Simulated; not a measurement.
# Effective band structure of Tl8IBr7 (I on 12 % of the Br sites, one arrangement), part 3 of 3

Aim: the bands of Tl8IBr7 (I on 12 % of the Br sites, one arrangement) unfolded onto the small cell's zone, to see what the second element does to them. Spin–orbit coupling is left out of the bands unless a step names it.

DFT, PBE, plane-wave PAW, default files, scalar-relativistic.

So far: The starting structure; Relaxation; Effective bands.

The structure was built from a prototype and need not be the compound's stable phase.

### Step 3. Effective bands (continued)

Shapes are the site's partial DOS without matrix elements, which overweights lines from ligand s bands. The intensity by emission energy less the core level's binding energy, zero at the valence-band maximum; read off at these points; values in % of the unpolarised maximum:

```
emission energy less the core level's binding energy (eV)  Br K-beta valence  Br K-beta valence, E along x  Br K-beta valence, E along y  Br K-beta valence, E along z  Br L3-N1
                                                   -15.00               1.25                          1.25                          1.25                          1.25      21.5
                                                   -14.50               1.36                          1.35                          1.36                          1.36      39.1
                                                   -14.00               1.48                          1.48                          1.49                          1.49      73.6
                                                   -13.50               1.63                          1.62                          1.63                          1.63      99.5
                                                   -13.00               1.79                          1.78                          1.79                          1.80      70.9
                                                   -12.50               1.98                          1.97                          1.99                          2.00      37.5
                                                   -12.00               2.22                          2.20                          2.22                          2.24      20.8
                                                   -11.50               2.51                          2.48                          2.52                          2.53      12.9
                                                   -11.00               2.87                          2.83                          2.88                          2.90      8.86
                                                   -10.50               3.30                          3.25                          3.31                          3.34      6.75
                                                   -10.00               3.74                          3.68                          3.75                          3.78      5.67
                                                    -9.50               4.15                          4.09                          4.16                          4.20      4.45
                                                    -9.00               4.60                          4.54                          4.60                          4.65      3.30
                                                    -8.50               5.20                          5.14                          5.19                          5.27      2.57
                                                    -8.00               6.04                          5.97                          6.02                          6.12      2.10
                                                    -7.50               7.20                          7.11                          7.17                          7.31      1.79
                                                    -7.00               8.81                          8.70                          8.77                          8.97      1.58
                                                    -6.50               11.1                          10.9                          11.0                          11.3      1.48
                                                    -6.00               14.3                          14.0                          14.2                          14.7      1.54
                                                    -5.50               18.5                          18.0                          18.4                          19.1      1.90
                                                    -5.00               23.3                          22.5                          23.4                          24.1      2.47
                                                    -4.50               28.3                          27.5                          28.6                          29.0      2.48
                                                    -4.00               34.2                          33.6                          34.5                          34.5      1.98
                                                    -3.50               42.9                          42.8                          42.8                          43.2      1.38
                                                    -3.00               56.7                          56.9                          55.8                          57.3      1.12
                                                    -2.50               74.8                          75.5                          73.4                          75.7      1.17
                                                    -2.00               91.9                          93.0                          90.7                          92.0      1.31
                                                    -1.50               99.9                           101                           100                          97.9      1.25
                                                    -1.35               99.7                           101                           101                          97.1      1.20
                                                    -1.00               94.0                          95.4                          95.9                          90.7      1.07
                                                    -0.50               77.1                          78.1                          78.6                          74.6     0.889
                                                     0.00               57.1                          57.7                          57.6                          55.9     0.653
                                                     0.50               40.2                          40.6                          40.3                          39.7     0.478
                                                     1.00               28.4                          28.6                          28.4                          28.1     0.389
```

Window up to 7.0 eV. Shell moments, by row:

```
element  shell  occupied states an atom  centre of occupied part (eV)  rms width of occupied part (eV)  centre up to the window's top (eV)  rms width up to the window's top (eV)
     Tl     6s                    1.896                         -3.74                            1.948                              -3.363                                  2.553
     Tl     6p                   0.9226                        -4.529                            4.548                               3.218                                  4.026
     Tl     5d                    9.995                        -9.911                           0.4673                              -9.905                                 0.5578
     Br     4s                    1.846                        -13.21                            1.678                              -11.97                                  4.686
     Br     4p                    5.334                        -1.758                            1.203                              -1.087                                  2.301
      I     5s                    1.865                        -11.07                            1.457                              -10.12                                  3.919
      I     5p                     5.15                         -1.49                            1.354                              -0.637                                  2.542
```

ELF in the ac plane of the conventional cell at fractional y = 0.000, with atoms of Tl and I and Br within 0.2 Å of it. It is the smooth field of the valence electrons, not physical close to the nuclei.

Ten even steps from '0' (0.01) to '9' (0.86), each cell a mean:
```
1134444210000123444210121
2344344310001344444310000
3431034310002442134420001
4410034310013420024420002
4410244200024410034310003
4433443100024432343200013
3343321000023444432000002
1222100000011222210000001
3443210000011222100000012
7787631000356777530001367
7778851003799999851003787
4568851026996589851026876
3368730048960069840048763
3478620159940289720158752
5687400169976898410168764
7874100148999985100158877
8631110025888631000136888
4212332102443101222113566
```
Columns run along a (8.9 Å), rows up along c (6.6 Å), edges of the conventional cell, whose origin can differ from the input's. Atoms in or near the plane, at fractional coordinates: Tl at (0.14, 0.79), Tl at (0.63, 0.77), I at (0.00, 0.26), Br at (0.51, 0.27).

Electrostatic potential energy in the ac plane of the conventional cell at fractional y = 0.000, with atoms of Tl and I and Br within 0.2 Å of it. With pseudopotentials it is smooth inside the atoms' cores, unlike the true potential.

Ten even steps from '0' (-41 eV) to '9' (10 eV), each cell a mean:
```
9987678999999998888999999
9852136899999975346899999
8510005899999730004899999
7201006899998500004899999
6100037999998300016899999
7311479999998400158999999
8766899999998644689999999
9989999999999888999999999
9999999999999999999999999
8889999999999999999999999
5568999999986568999999986
7757999999840016999999866
9957999999600005999999759
9758999998300017999998669
7579999998500169999998657
6799999999865799999999755
8999999999999999999999988
9999999999999999999999999
```
Columns run along a (8.9 Å; values clipped at the 3rd and 97th percentile), rows up along c (6.6 Å), edges of the conventional cell, whose origin can differ from the input's. Atoms in or near the plane, at fractional coordinates: Tl at (0.14, 0.79), Tl at (0.63, 0.77), I at (0.00, 0.26), Br at (0.51, 0.27).

Valence density in the ac plane of the conventional cell at fractional y = 0.000, with atoms of Tl and I and Br within 0.2 Å of it. It is the smooth field of the valence electrons, not physical close to the nuclei.

Ten steps, logarithmic in the rise over the least value, from '0' (0 e/Å³) to '9' (16 e/Å³), each cell a mean:
```
0112332100000011221100000
0245543100000124443100000
1467763100001246764200000
2578763100001468864200000
3577642000002478763100001
2455421000002466642000001
1233210000001344320000000
1111000000001122100000000
1111000000000111000000000
2221100000011221100000011
4432100000123333100000123
7743100001244443200001236
9853100002342243200001359
9842100012442343100012379
7531000012444432000012357
3311000012333321000012334
2110000001122100000001222
1001111000000000000000111
```
Columns run along a (8.9 Å), rows up along c (6.6 Å), edges of the conventional cell, whose origin can differ from the input's. Atoms in or near the plane, at fractional coordinates: Tl at (0.14, 0.79), Tl at (0.63, 0.77), I at (0.00, 0.26), Br at (0.51, 0.27).

Recipe: projected DOS times atomic cross section and asymmetry factor (linear light, 0° from the polarisation), occupied states only, Fermi edge at 20 K, a Lorentzian width of 0.05 eV growing by 0.03 eV per eV of binding energy, and a resolution of 0.45 eV. Curves are cut 10 eV under the photon energy, above any shell that the free atom's threshold puts out of reach, or at the lower edge of the window: 8.9 eV at 21.2 eV, 15.5 eV at 40.8 eV, 15.5 eV at 150 eV, 15.5 eV at 1486.7 eV and 15.5 eV at 5414.7 eV. Matrix elements of the solid and inelastic losses aren't modelled, nor non-dipole terms, which matter above 3 keV.

Share of each shell in the spectrum's area (%), by photon energy:

```
shell  21.2 eV  40.8 eV  150 eV  1486.7 eV  5414.7 eV
Tl 6s      1.6      0.0     2.2        2.3        4.8
Tl 6p      2.8      0.4     0.2        0.5        1.0
Tl 5d      0.0     94.9    69.8       77.7       76.5
Br 4s      0.0      0.5    12.6        6.3        8.7
Br 4p     88.0      3.7    13.2       11.1        6.4
 I 5p      7.7      0.5     0.8        1.4        1.5
```

The largest force component on a free atom is 0.020 eV/Å, so the atoms are at rest for these settings too.

### Step 4. Outcome

```json
{
  "least gap of the main run, on its meshes and path": "2.14 eV",
  "valence top among the solved points": "-0.03 eV, weight 0.94 at (0.50, 0.50, 0.50) of the small cell's zone",
  "conduction bottom among the solved points": "2.18 eV, weight 0.98 at (0.21, 0.21, 0.00) of the small cell's zone",
  "weight of the stored levels near the edges (6 eV each way at most) held by levels of under half a state": "15 %, in 5.4 levels a point",
  "strongest listed peak within 13 eV of the zero, at 1486.7 eV": "9.9 eV binding, mostly Tl 5d",
  "strongest listed peak within 13 eV of the zero, at 21.2 eV": "1.3 eV binding, mostly Br 4p",
  "Tl 5d centre of the filled part": "-9.91 eV (10.0 states an atom)"
}
```

In Tl8IBr7 (I on 12 % of the Br sites, one arrangement), 66 % of the unfolded weight of the stored levels near the edges (6 eV each way at most) lies in levels of weight 0.8 or more, which follow one band of the small cell, and 15 % in levels under 0.5 (counting the strongest levels, 40 or so a point); close or degenerate levels can share a band's weight without a visible splitting, and the cell has a gap of 2.14 eV. At 1486.7 eV the valence spectrum has its highest listed peak within 13 eV at 9.9 eV (Tl 5d). The shell named is the one with most of the intensity, cross sections included, not always the one with most states there. Semilocal functionals put filled localised shells such as Tl 5d too near the top of the filled states. The spectra rest on a 4×4×4 mesh, so closely spaced maxima can be ripples of the mesh. Spin–orbit coupling is left out, which matters for the heavy atoms here. Semilocal Kohn–Sham gaps are too small. Point labels of the unfolded spectra are those of the small cell's ideal zone; band tables of other cells use their own zones, and a strained cell shifts the points a little. One cell of 16 atoms and one direction of each star were sampled; over many such cells the split levels would merge into broadened bands.

Measured cost of this study's runs, whether or not they are used above (PBE, Tl8IBr7, 16 atoms, k-mesh 4×4×4, cutoff 420 eV), all on 4 threads of Intel Xeon Platinum 8488C (Sapphire Rapids), shared host:

| run | wall time |
| --- | --- |
| relaxation of atoms | 45 s |
| SCF, states at listed k-points, fields at the nuclei and DOS | 67 s |

[Logs are printed without paths, hosts, clocks, repeated set-up lines and the standing remarks that a program may print on its own settings, such as how far it seeks lower states.]

[Hosts, paths, dates, database ids (printed as entryN), source tags and the programs' standing remarks are cut or masked in the printed files.]

[Maps of the electrostatic potential energy from the program leave out the sawtooth potential of an applied field or a dipole correction, so their vacuum need not be flat; work functions include it.]
